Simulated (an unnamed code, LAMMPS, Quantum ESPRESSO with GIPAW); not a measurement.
# From 17O NMR to local structure in P8Li12O26

The model is a phosphate glass of 46 atoms, P8Li12O26, relaxed by DFT. Its 17O parameters were calculated by GIPAW (PBE, shifts against liquid water), field gradients by PAW.

| line | δ_iso (ppm) | \|C_Q\| (MHz) | η_Q |
| --- | --- | --- | --- |
| 1 | 114.1 | 9.27 | 0.26 |
| 2 | 112.2 | 9.39 | 0.26 |
| 3 | 105.9 | 9.57 | 0.25 |
| 4 | 105.7 | 9.68 | 0.13 |
| 5 | 105.2 | 9.96 | 0.12 |
| 6 | 103.5 | 10.16 | 0.08 |
| 7 | 90.9 | 5.56 | 0.21 |
| 8 | 90.5 | 5.57 | 0.17 |
| 9 | 86.8 | 5.19 | 0.18 |
| 10 | 85.4 | 5.95 | 0.28 |
| 11 | 84.8 | 5.56 | 0.19 |
| 12 | 84.3 | 5.98 | 0.27 |
| 13 | 83.8 | 5.63 | 0.23 |
| 14 | 82.9 | 5.53 | 0.16 |
| 15 | 81.8 | 5.62 | 0.38 |
| 16 | 81.8 | 5.99 | 0.17 |
| 17 | 81.6 | 5.55 | 0.30 |
| 18 | 81.5 | 5.98 | 0.19 |
| 19 | 79.9 | 5.61 | 0.19 |
| 20 | 79.4 | 5.71 | 0.27 |
| 21 | 79.2 | 5.87 | 0.10 |
| 22 | 79.0 | 5.85 | 0.09 |
| 23 | 77.3 | 5.97 | 0.24 |
| 24 | 76.9 | 5.98 | 0.20 |
| 25 | 75.6 | 5.75 | 0.09 |
| 26 | 75.0 | 5.85 | 0.23 |

**Question.** What surrounds the O atoms behind each line?

In the model: bridging P-O-P: lines 1, 2, 3, 4, 5, 6; non-bridging P-O: lines 7, 8, 9, 10, 11, 12, 13, 14, 15, 16, 17, 18, 19, 20, 21, 22, 23, 24, 25, 26. The classes stand apart in shift or in quadrupolar coupling.

| atom | surroundings | further | mean bond (Å) | bridge angle (°) | δ_iso (ppm) |
| --- | --- | --- | --- | --- | --- |
| O35 | bridging P-O-P | - | 1.620 | 143 | 114.1 |
| O29 | bridging P-O-P | - | 1.627 | 140 | 112.2 |
| O23 | bridging P-O-P | - | 1.614 | 147 | 105.9 |
| O24 | bridging P-O-P | - | 1.609 | 150 | 105.7 |
| O21 | bridging P-O-P | - | 1.606 | 159 | 105.2 |
| O36 | bridging P-O-P | - | 1.605 | 161 | 103.5 |
| O43 | non-bridging P-O | near 2 Li | 1.539 | - | 90.9 |
| O30 | non-bridging P-O | near 2 Li | 1.516 | - | 90.5 |
| O42 | non-bridging P-O | near 1 Li | 1.492 | - | 86.8 |
| O31 | non-bridging P-O | near 2 Li | 1.500 | - | 85.4 |
| O44 | non-bridging P-O | near 3 Li | 1.541 | - | 84.8 |
| O25 | non-bridging P-O | near 2 Li | 1.513 | - | 84.3 |
| O26 | non-bridging P-O | near 3 Li | 1.540 | - | 83.8 |
| O32 | non-bridging P-O | near 3 Li | 1.555 | - | 82.9 |
| O46 | non-bridging P-O | near 2 Li | 1.509 | - | 81.8 |
| O34 | non-bridging P-O | near 2 Li | 1.498 | - | 81.8 |
| O22 | non-bridging P-O | near 3 Li | 1.544 | - | 81.6 |
| O27 | non-bridging P-O | near 2 Li | 1.515 | - | 81.5 |
| O39 | non-bridging P-O | near 3 Li | 1.535 | - | 79.9 |
| O28 | non-bridging P-O | near 2 Li | 1.528 | - | 79.4 |
| O40 | non-bridging P-O | near 3 Li | 1.561 | - | 79.2 |
| O37 | non-bridging P-O | near 2 Li | 1.505 | - | 79.0 |
| O38 | non-bridging P-O | near 2 Li | 1.514 | - | 77.3 |
| O41 | non-bridging P-O | near 2 Li | 1.525 | - | 76.9 |
| O33 | non-bridging P-O | near 3 Li | 1.553 | - | 75.6 |
| O45 | non-bridging P-O | near 2 Li | 1.505 | - | 75.0 |

Non-bridging oxygens have smaller couplings than bridging ones (mean P_Q 5.8 against 9.7 MHz), as their bonds to the modifiers are more ionic. A cell this small, quenched at 50 K/ps, samples local units but gives no reliable shares of them. In tests on four oxide crystals this set-up gave field gradients 4 to 9 % above those of a second PAW code at oxygen, and 6 % below at Al in corundum. The response used a single k-point, (¼, ¼, ¼). In tests on three oxide cells of about 25 atoms that left errors of 1 to 3.5 ppm on Si and Al, under 1 ppm on B, Li and H and 5 to 12 ppm on O (r.m.s., against a shifted 2×2×2 mesh); other nuclei were not tested. Spans missed by up to 10 ppm on Si and Al and by tens of ppm on O, so none are given for anions. The reference line of 17O has a scatter of 5.0 ppm.

Measured cost of this study's runs, whether or not they are used above (PBE, Li6P4O13, 46 atoms), on shared hosts:

| program | run | k-mesh | cutoff | hardware | wall time |
| --- | --- | --- | --- | --- | --- |
| unnamed code | SCF and fields at the nuclei | 2×2×2 | 420 eV | 4 threads of Arm Neoverse V1 | 28 s |

Each time is that of one step. Some steps read the files of earlier runs, which need not all be listed here.

[Hosts, paths, dates, database ids (printed as entryN), source tags and the programs' standing remarks are cut or masked in the printed files.]

[Where a shifted k mesh is named, it is that of the shielding runs; field gradients and relaxations by the unnamed code can have run on the unshifted mesh.]

[This study's Quantum ESPRESSO runs used a patched development version (8.0dev).]
